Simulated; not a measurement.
# Simulated STM of Pt(111)-(2x2)-Tl surface alloy

What would an STM show on Pt(111)-(2x2)-Tl surface alloy at several biases?

Calculated with an electronic-structure code; plane-wave DFT, PBE, built-in PAW, in the first sound run; inputs show where later runs differ.

Most raw output is cut from this account.

### Step 1. The structure

The cell holds 16 atoms: 15 Pt and 1 Tl. Its edges and angles: a = 5.544 Å, b = 5.544 Å, c = 24.234 Å, α = 90.0°, β = 90.0°, γ = 60.0°. Vacuum lies along c.

### Step 2. Relaxing the slab

The structure is relaxed first, because levels and dipoles at a surface follow the positions of the outer atoms.

File input.yaml:

```yaml
crystal:
  lattice:
    - [5.5437171645, 0.0, 0.0]
    - [2.7718585823, 4.8009998959, 0.0]
    - [0.0, 0.0, 24.2336391657]
  atoms:
    - { symbol: Pt, position: [0.0, 0.0, 0.3507521071] }
    - { symbol: Pt, position: [0.0, 0.5, 0.3507521071] }
    - { symbol: Pt, position: [0.5, 0.0, 0.3507521071] }
    - { symbol: Pt, position: [0.5, 0.5, 0.3507521071] }
    - { symbol: Pt, position: [0.16666667, 0.16666667, 0.4441434892] }
    - { symbol: Pt, position: [0.16666667, 0.66666667, 0.4441434892] }
    - { symbol: Pt, position: [0.66666667, 0.16666667, 0.4441434892] }
    - { symbol: Pt, position: [0.66666667, 0.66666667, 0.4441434892] }
    - { symbol: Pt, position: [0.33333333, 0.33333333, 0.5375348713] }
    - { symbol: Pt, position: [0.33333333, 0.83333333, 0.5375348713] }
    - { symbol: Pt, position: [0.83333333, 0.33333333, 0.5375348713] }
    - { symbol: Pt, position: [0.83333333, 0.83333333, 0.5375348713] }
    - { symbol: Pt, position: [0.0, 0.0, 0.6309262534] }
    - { symbol: Pt, position: [0.0, 0.5, 0.6309262534] }
    - { symbol: Pt, position: [0.5, 0.0, 0.6309262534] }
    - { symbol: Tl, position: [0.5, 0.5, 0.6492478929] }
kpoints:
  mp_grid: { grid: [6, 6, 1] }
hamiltonian:
  xc: pbe
scf:
  occupations: { method: fermi_dirac, width: 0.1 }
  convergence: { dr2_threshold: 1.0e-08 }
efield:
  axis: 3
  dipole_correction: true
  ramp_position: 0.97
  ramp_width: 0.06
relax:
  f_tol: 0.015
  max_steps: 90
  constraints: [{ sites: [0, 1, 2, 3, 4, 5, 6, 7] }]
output:
  write_potential: true
  write_density: true
  volumetric_format: npy
```

Command:

```sh
dft run input.yaml --threads 4 --pin off --max-ram 12288MiB --backend cpu --events-out ev --progress --plain --runs-dir out
```

Elapsed: 98 s, on 4 threads of Arm Neoverse V2, shared host; peak memory 2.5 GiB; 6.5 min of CPU time.

Relaxation path:

```tsv
step	energy less that of the first step (eV)	largest force component (eV/Å)
1	0.0000	0.9775
2	-0.1804	0.6445
3	-0.2781	0.2906
4	-0.3037	0.0359
5	-0.3042	0.0076
```

The run keeps the 6 symmetry operations that it works with, so distortions that break them were not tested.

The atoms that moved most (Å):

```tsv
atom	dx	dy	dz	length
Tl16	0.000	0.000	0.562	0.562
Pt9	0.015	0.009	0.067	0.069
Pt10	0.000	-0.017	0.067	0.069
Pt11	-0.015	0.009	0.067	0.069
Pt14	0.000	0.005	0.059	0.060
Pt13	-0.004	-0.002	0.059	0.060
Pt15	0.004	-0.002	0.059	0.060
Pt12	0.000	0.000	0.042	0.042
```

This step gave:

* energy at zero smearing: -199285.8240 eV
* work function, upper face: 4.569 eV
* work function, lower face: 5.684 eV
* dipole along the normal: 0.1639 e·Å
* step between the vacuum levels: -1.115 eV

The relaxation took 5 steps and lowered the energy by 0.30 eV; the largest force on the free atoms ends at 0.0076 eV/Å.

The work function of the upper face is 4.57 eV.

### Step 3. Band densities for the images

This step: plane-wave DFT, PBE, built-in PAW; Tersoff-Hamann images.

In the Tersoff-Hamann model the current follows the density of the states between the Fermi level and the bias, at the tip's place. That density is a faint tail, so the mesh is dense, empty bands are added and converged tightly, and narrow windows give the spectrum.

File input.yaml:

```yaml
crystal:
  lattice:
    - [5.5437171645, 0.0, 0.0]
    - [2.7718585823, 4.8009998959, 0.0]
    - [0.0, 0.0, 24.2336391657]
  atoms:
    - { symbol: Pt, position: [0.0, 0.0, 0.3507521071] }
    - { symbol: Pt, position: [0.0, 0.5, 0.3507521071] }
    - { symbol: Pt, position: [0.5, 0.0, 0.3507521071] }
    - { symbol: Pt, position: [0.5, 0.5, 0.3507521071] }
    - { symbol: Pt, position: [0.1666666667, 0.1666666667, 0.4441434892] }
    - { symbol: Pt, position: [0.1666666667, 0.6666666667, 0.4441434892] }
    - { symbol: Pt, position: [0.6666666667, 0.1666666667, 0.4441434892] }
    - { symbol: Pt, position: [0.6666666667, 0.6666666667, 0.4441434892] }
    - { symbol: Pt, position: [0.3351479517, 0.3351479517, 0.5402977845] }
    - { symbol: Pt, position: [0.3351479517, 0.8297040966, 0.5402977845] }
    - { symbol: Pt, position: [0.8297040966, 0.3351479517, 0.5402977845] }
    - { symbol: Pt, position: [0.8333333333, 0.8333333333, 0.5392559854] }
    - { symbol: Pt, position: [-0.0005146792, -0.0005146792, 0.6333756527] }
    - { symbol: Pt, position: [-0.0005146792, 0.5010293584, 0.6333756527] }
    - { symbol: Pt, position: [0.5010293584, -0.0005146792, 0.6333756527] }
    - { symbol: Tl, position: [0.5, 0.5, 0.6724387433] }
kpoints:
  mp_grid: { grid: [12, 12, 1] }
hamiltonian:
  xc: pbe
scf:
  occupations: { method: fermi_dirac, width: 0.05 }
  convergence: { dr2_threshold: 1.0e-09 }
  n_extra_bands: 31
efield:
  axis: 3
  dipole_correction: true
  ramp_position: 0.97
  ramp_width: 0.06
output:
  band_densities:
    - { e_range: [-0.05, 0] }
    - { e_range: [-0.4, 0] }
    - { e_range: [-1.2, 0] }
    - { e_range: [0, 0.05] }
    - { e_range: [0, 0.4] }
    - { e_range: [0, 1.2] }
    - { e_range: [-2.0, -1.8] }
    - { e_range: [-1.8, -1.6] }
    - { e_range: [-1.6, -1.4] }
    - { e_range: [-1.4, -1.2] }
    - { e_range: [-1.2, -1.0] }
    - { e_range: [-1.0, -0.8] }
    - { e_range: [-0.8, -0.6] }
    - { e_range: [-0.6, -0.4] }
    - { e_range: [-0.4, -0.2] }
    - { e_range: [-0.2, 0.0] }
    - { e_range: [0.0, 0.2] }
    - { e_range: [0.2, 0.4] }
    - { e_range: [0.4, 0.6] }
    - { e_range: [0.6, 0.8] }
    - { e_range: [0.8, 1.0] }
    - { e_range: [1.0, 1.2] }
    - { e_range: [1.2, 1.4] }
    - { e_range: [1.4, 1.6] }
    - { e_range: [1.6, 1.8] }
    - { e_range: [1.8, 2.0] }
  band_residual_tolerance: 0.0001
  dos: { projected: true, e_range: [-5, 4] }
  write_potential: true
  write_density: true
  volumetric_format: npy
```

Elapsed: 99 s, on 4 threads; peak memory 3.5 GiB.

Numbers from this step:

| Quantity | Value |
| --- | --- |
| energy at zero smearing | -199285.7573 eV |
| work function, upper face | 4.562 eV |
| work function, lower face | 5.685 eV |
| dipole along the normal | 0.1651 e·Å |
| decay constant at -0.05 V | 1.150 Å⁻¹ |
| decay constant at -0.4 V | 1.209 Å⁻¹ |
| decay constant at -1.2 V | 1.250 Å⁻¹ |
| decay constant at +0.05 V | 1.246 Å⁻¹ |
| decay constant at +0.4 V | 1.185 Å⁻¹ |
| decay constant at +1.2 V | 1.107 Å⁻¹ |
| step between the vacuum levels | -1.122 eV |

Tip height over the top atom over a1 and a2. Constant current at the density 5.266e-05 e/Å^3, sample bias +1.2 V.

Ten even steps from '_' (3.26 Å) to '@' (3.82 Å):
```
..........::::............____________..
....::::::------::::::....______________
....::----========----::....____________
..::::--==++++++++++==--::::..__________
..::--==++************++==--::..________
..::--==++**####%%####**++==--::..______
..::--==++**##%%%%%%%%##**++==--::..____
....::==++**%%%%@@@@@@%%%%**++==::......
....::--++**##%%@@@@@@@@%%##**++--::....
....::--==**##%%@@@@@@@@@@%%##**==--::..
......::--++**##%%@@@@@@@@%%##**++--::..
..__....::==++**%%%%@@@@@@%%%%**++==::..
..____....--==++**##%%%%%%%%##**++==--..
..______..::--==++**####%%####**++==--::
..________..::--==++************++==--::
..__________....::--==++++++++++==--::..
..____________....::----========----::..
..______________....::::::------::::::..
..________________........::::::::......
........................................
```
Columns: a1 from 0 to 0.95; rows upwards: a2 from 0 to 0.95.

Tip height over the top atom over a1 and a2. Constant current at the density 1.695e-06 e/Å^3, sample bias -0.05 V.

Values in Å, 12 rows by 16 columns, each cell a mean:
```
3.43 3.44 3.44 3.45 3.45 3.45 3.45 3.45 3.44 3.43 3.42 3.41 3.40 3.41 3.41 3.42
3.43 3.45 3.47 3.49 3.50 3.50 3.50 3.49 3.48 3.46 3.44 3.42 3.40 3.39 3.40 3.41
3.43 3.46 3.49 3.52 3.55 3.56 3.56 3.55 3.53 3.50 3.47 3.44 3.41 3.40 3.40 3.41
3.43 3.46 3.49 3.53 3.58 3.61 3.62 3.63 3.61 3.57 3.54 3.49 3.45 3.43 3.41 3.41
3.43 3.45 3.49 3.53 3.59 3.63 3.65 3.67 3.66 3.63 3.59 3.55 3.49 3.46 3.44 3.43
3.43 3.45 3.47 3.51 3.57 3.62 3.66 3.68 3.68 3.67 3.64 3.59 3.54 3.49 3.46 3.44
3.43 3.43 3.44 3.47 3.52 3.57 3.62 3.66 3.68 3.67 3.65 3.62 3.57 3.52 3.47 3.44
3.41 3.41 3.41 3.43 3.47 3.52 3.56 3.60 3.63 3.64 3.64 3.61 3.57 3.52 3.48 3.44
3.41 3.39 3.38 3.39 3.42 3.46 3.50 3.54 3.57 3.59 3.59 3.58 3.55 3.52 3.48 3.44
3.41 3.39 3.37 3.37 3.39 3.41 3.44 3.47 3.50 3.52 3.53 3.53 3.52 3.50 3.47 3.44
3.42 3.40 3.38 3.38 3.38 3.40 3.42 3.44 3.46 3.47 3.47 3.47 3.47 3.47 3.46 3.44
3.43 3.42 3.41 3.40 3.40 3.41 3.42 3.43 3.43 3.44 3.44 3.43 3.43 3.43 3.44 3.43
```
Columns: a1 from 0 to 0.95; rows upwards: a2 from 0 to 0.95.

Tip height over the top atom over a1 and a2. Constant current at the density 9.924e-06 e/Å^3, sample bias -0.4 V.

Ten even steps from '_' (3.25 Å) to '@' (3.77 Å):
```
::::::::::::::::::::::::::::........::::
::::------------------::::::..........::
::----================----::............
::----==++++++++++++++==----::..........
::--====++****####****++====--::........
::--==++****####%%####****++==--::......
::--==++**##%%%%%%%%%%%%##**++==--::::::
::----==**##%%%%@@@@@@%%%%##**==----::::
::::--==++**%%%%@@@@@@@@%%%%**++==--::::
::::--==++**##%%@@@@@@@@@@%%##**++==--::
::::::--==++**##%%@@@@@@@@%%##**++==--::
::..::::--==++##%%%%@@@@@@%%%%##++==--::
........::--==++####%%%%%%%%####++==--::
....__....::--==++**##%%%%%%##**++==--::
..________..::--==++****####****++==--::
..__________..::--==++++******++++==--::
....________....::--======++++======--::
::..__________..::::------======------::
::......____......::::::------------::::
::::::..........::::::::::::::::::::::::
```
Columns: a1 from 0 to 0.95; rows upwards: a2 from 0 to 0.95.

Tip height over the top atom over a1 and a2. Constant current at the density 2.617e-05 e/Å^3, sample bias -1.2 V.

Ten even steps from '0' (3.26 Å) to '9' (3.77 Å):
```
22222222222221111112
22333333333221111111
22334444443322111111
23345556555433211111
23445667766544321111
23456678887665432111
23456788888876543211
22346788999887643222
22345688999988654322
22335678999998765332
22234568899998865432
11123457889998875432
11112346788888876432
10001234567888765432
10000123456677665432
10000012345566655432
10000001233445544332
11000001123334443332
21100001122223333222
22111111122222222222
```
Columns: a1 from 0 to 0.95; rows upwards: a2 from 0 to 0.95.

Density over a1 and a2. Constant height 3.5 Å over the top atom, sample bias -0.05 V.

Values in units of 1e-6 e/Å³, 12 rows by 16 columns, each cell a mean:
```
1.5 1.5 1.5 1.5 1.5 1.5 1.5 1.5 1.5 1.5 1.4 1.4 1.4 1.4 1.4 1.4
1.5 1.5 1.6 1.6 1.7 1.7 1.7 1.7 1.6 1.5 1.5 1.4 1.4 1.4 1.4 1.4
1.5 1.5 1.6 1.8 1.9 2.0 2.0 1.9 1.8 1.7 1.6 1.5 1.4 1.4 1.4 1.4
1.5 1.5 1.7 1.8 2.1 2.2 2.3 2.3 2.2 2.0 1.8 1.7 1.5 1.5 1.4 1.4
1.5 1.5 1.7 1.8 2.1 2.3 2.5 2.6 2.5 2.4 2.1 1.9 1.7 1.6 1.5 1.4
1.5 1.5 1.6 1.7 2.0 2.3 2.5 2.7 2.7 2.6 2.4 2.1 1.8 1.7 1.5 1.5
1.4 1.4 1.5 1.6 1.8 2.0 2.3 2.5 2.6 2.6 2.5 2.3 2.0 1.8 1.6 1.5
1.4 1.4 1.4 1.5 1.6 1.8 2.0 2.2 2.4 2.4 2.4 2.2 2.0 1.8 1.6 1.5
1.4 1.3 1.3 1.4 1.4 1.6 1.7 1.9 2.0 2.1 2.1 2.1 1.9 1.8 1.6 1.5
1.4 1.3 1.3 1.3 1.3 1.4 1.5 1.6 1.7 1.8 1.8 1.8 1.8 1.7 1.6 1.5
1.4 1.4 1.3 1.3 1.3 1.4 1.4 1.5 1.5 1.6 1.6 1.6 1.6 1.6 1.5 1.5
1.5 1.4 1.4 1.4 1.4 1.4 1.4 1.4 1.5 1.5 1.5 1.5 1.5 1.5 1.5 1.5
```
Columns: a1 from 0 to 0.95; rows upwards: a2 from 0 to 0.95.

Table of local density of states 4 A over the top atom by energy, zero at the Fermi level; values in e/(Å³ eV):

```tsv
energy (eV)	mean over the cell	over Tl (atom 16)	over Pt (atom 13)
-1.90	2.9e-6	4.1e-6	2.5e-6
-1.70	5.4e-6	7.5e-6	4.7e-6
-1.50	4.7e-6	9.7e-6	3.3e-6
-1.30	5.0e-6	8.1e-6	4.1e-6
-1.10	4.8e-6	1.0e-5	3.3e-6
-0.90	5.4e-6	1.2e-5	3.6e-6
-0.70	6.9e-6	8.6e-6	6.4e-6
-0.50	5.6e-6	1.2e-5	3.8e-6
-0.30	6.6e-6	1.3e-5	5.0e-6
-0.10	8.3e-6	1.4e-5	6.7e-6
-0.03	1.1e-5	1.5e-5	9.6e-6
0.03	5.4e-6	1.8e-5	2.0e-6
0.10	9.8e-6	2.5e-5	5.5e-6
0.30	1.2e-5	3.2e-5	7.4e-6
0.50	7.1e-6	1.0e-5	6.3e-6
0.70	2.9e-5	5.1e-5	2.3e-5
0.90	1.4e-5	2.3e-5	1.2e-5
1.10	1.5e-5	2.7e-5	1.2e-5
1.30	3.9e-5	8.3e-5	2.6e-5
1.50	3.5e-5	5.7e-5	2.8e-5
1.70	6.0e-5	1.5e-4	3.5e-5
1.90	3.4e-5	5.8e-5	2.7e-5
```

States from -1.2 to 0 eV. Planar mean of the window's density against height over the top atom:

```tsv
height over the top atom (Å)	planar mean of the window's density (e/Å³)
1.50	0.00314
1.75	0.00179
2.00	0.00100
2.25	5.6e-4
2.50	3.1e-4
2.75	1.7e-4
3.00	9.0e-5
3.25	4.9e-5
3.50	2.6e-5
3.75	1.4e-5
4.00	7.5e-6
4.25	4.0e-6
4.50	2.1e-6
4.75	1.1e-6
5.00	6.1e-7
5.25	3.3e-7
5.50	1.8e-7
5.75	9.4e-8
6.00	5.1e-8
6.25	2.7e-8
6.50	1.5e-8
```

Projected DOS per atom over height of the atomic layer and energy from the Fermi level. Layers: Pt4 Pt4 Pt4 Pt3 Tl from below.

Values in states/eV, 22 rows by 5 columns, each cell a mean:
```
0.10 0.12 0.12 0.09 0.57
0.19 0.22 0.22 0.17 0.86
0.20 0.26 0.24 0.19 0.83
0.17 0.16 0.17 0.23 0.73
0.26 0.27 0.25 0.21 0.77
0.24 0.21 0.20 0.20 0.67
0.28 0.26 0.25 0.21 0.51
0.31 0.23 0.30 0.30 0.52
0.62 0.49 0.58 0.55 0.44
1.56 1.85 1.57 1.13 0.40
2.01 1.85 1.60 1.47 0.42
1.57 1.22 1.22 1.76 0.43
1.86 1.29 1.28 2.51 0.40
1.71 1.14 1.34 1.58 0.40
1.62 1.01 1.58 1.87 0.43
1.50 1.05 1.13 1.92 0.68
2.15 1.36 1.27 2.03 0.47
2.37 1.90 1.89 2.15 0.45
1.70 1.65 1.63 1.74 0.38
1.15 1.55 1.61 1.27 0.27
1.10 1.39 1.57 1.64 0.24
1.01 0.97 1.36 0.93 0.13
```
Columns: height of the atomic layer (Å) from 8.5 to 16.3 (not evenly spaced); rows upwards: energy from the Fermi level (eV) from -4.97 to 3.92.

Band density in the ca plane at fractional y = 0.500, with atoms of Pt and Tl within 0.2 Å of it.

Ten steps, logarithmic in the rise over the least value, from '0' (0.00 × 1e-2 Å⁻³) to '9' (3.85 × 1e-2 Å⁻³), each cell a mean:
```
89997312211001222147878753100000000000000000
78886224443123444236657642100000000000000000
45443146665236666423334432100000000000000000
22221246776347776421112222100000000000000000
45553246665235665321001222110000000000000000
78886235543113443210001222211000000000000000
89998412211001121110001221211000000000000000
89998401110000111110000111221000000000000000
89897323432112332110001222211000000000000000
66665246654224554311001222210000000000000000
23332246776336765421011222110000000000000000
33332246775246766421223322100000000000000000
67665135554124555324546532100000000000000000
89997313321112233137868743100000000000000000
89997301110001111147998753100000000000000000
```
Columns run along c (16.0 Å, from fractional 0.32 to 0.98 of the cell), rows up along a (5.5 Å). Atoms in or near the plane, at fractional coordinates: Pt at (0.35, 0.00), Pt at (0.35, 0.50), Pt at (0.63, 0.00), Tl at (0.67, 0.50).

Band density in the ca plane at fractional y = 0.500, with atoms of Pt and Tl within 0.2 Å of it.

Values in Å⁻³, 8 rows by 16 columns, each cell a mean:
```
0.18 0.14 0.01 0.01 0.00 0.02 0.02 0.13 0.11 0.01 0.00 0.00 0.00 0.00 0.00 0.00
0.02 0.01 0.04 0.06 0.02 0.08 0.02 0.01 0.02 0.00 0.00 0.00 0.00 0.00 0.00 0.00
0.05 0.03 0.03 0.05 0.01 0.06 0.01 0.00 0.01 0.01 0.00 0.00 0.00 0.00 0.00 0.00
0.26 0.22 0.01 0.01 0.00 0.01 0.00 0.00 0.00 0.01 0.00 0.00 0.00 0.00 0.00 0.00
0.19 0.15 0.01 0.01 0.00 0.01 0.01 0.00 0.01 0.01 0.00 0.00 0.00 0.00 0.00 0.00
0.02 0.01 0.04 0.07 0.02 0.08 0.02 0.00 0.01 0.00 0.00 0.00 0.00 0.00 0.00 0.00
0.05 0.03 0.03 0.05 0.01 0.06 0.01 0.03 0.03 0.01 0.00 0.00 0.00 0.00 0.00 0.00
0.24 0.20 0.01 0.01 0.00 0.01 0.02 0.18 0.14 0.01 0.00 0.00 0.00 0.00 0.00 0.00
```
Columns run along c (16.0 Å, from fractional 0.32 to 0.98 of the cell), rows up along a (5.5 Å). Atoms in or near the plane, at fractional coordinates: Pt at (0.35, 0.00), Pt at (0.35, 0.50), Pt at (0.63, 0.00), Tl at (0.67, 0.50).

Band density in the ca plane at fractional y = 0.500, with atoms of Pt and Tl within 0.2 Å of it.

Ten steps, logarithmic in the rise over the least value, from '0' (0.00 × 1e-1 Å⁻³) to '9' (9.66 × 1e-1 Å⁻³), each cell a mean:
```
89998411221011221258998753200000000000000000
77876323443123443236887643100000000000000000
45543245664235665324565432100000000000000000
33322246765335676422333222100000000000000000
45543245664235665421111222210000000000000000
78876323443123443321011222211000000000000000
89998411221011222211001222221000000000000000
99998511111001111110001221221000000000000000
88887312332112333211001222211000000000000000
56664235554224554321111222210000000000000000
33332246665335666421222222110000000000000000
33332246665335665323454322100000000000000000
66664234554224554235787542100000000000000000
88887312332112332147898753100000000000000000
99998411111001111269999863200000000000000000
```
Columns run along c (16.0 Å, from fractional 0.32 to 0.98 of the cell), rows up along a (5.5 Å). Atoms in or near the plane, at fractional coordinates: Pt at (0.35, 0.00), Pt at (0.35, 0.50), Pt at (0.63, 0.00), Tl at (0.67, 0.50).

By hand: a state at energy E under a flat barrier decays with κ = 0.512 √(barrier in eV) Å⁻¹. For the window at +0.05 V the mean barrier is 4.56 − (+0.03) = 4.54 eV, so κ = 1.09 Å⁻¹ for states at the zone centre; the fit gives 1.25 Å⁻¹. It is larger, as for states with momentum along the surface, which decay faster.

Over the biases and setpoints the corrugation runs from 0.32 to 1.4 Å.

[end of part 1 of 2]

[Logs are printed without paths, hosts, clocks, repeated set-up lines and the standing remarks that a program may print on its own settings, such as how far it seeks lower states.]

[Hosts, paths, dates, database ids (printed as entryN), source tags and the programs' standing remarks are cut or masked in the printed files.]
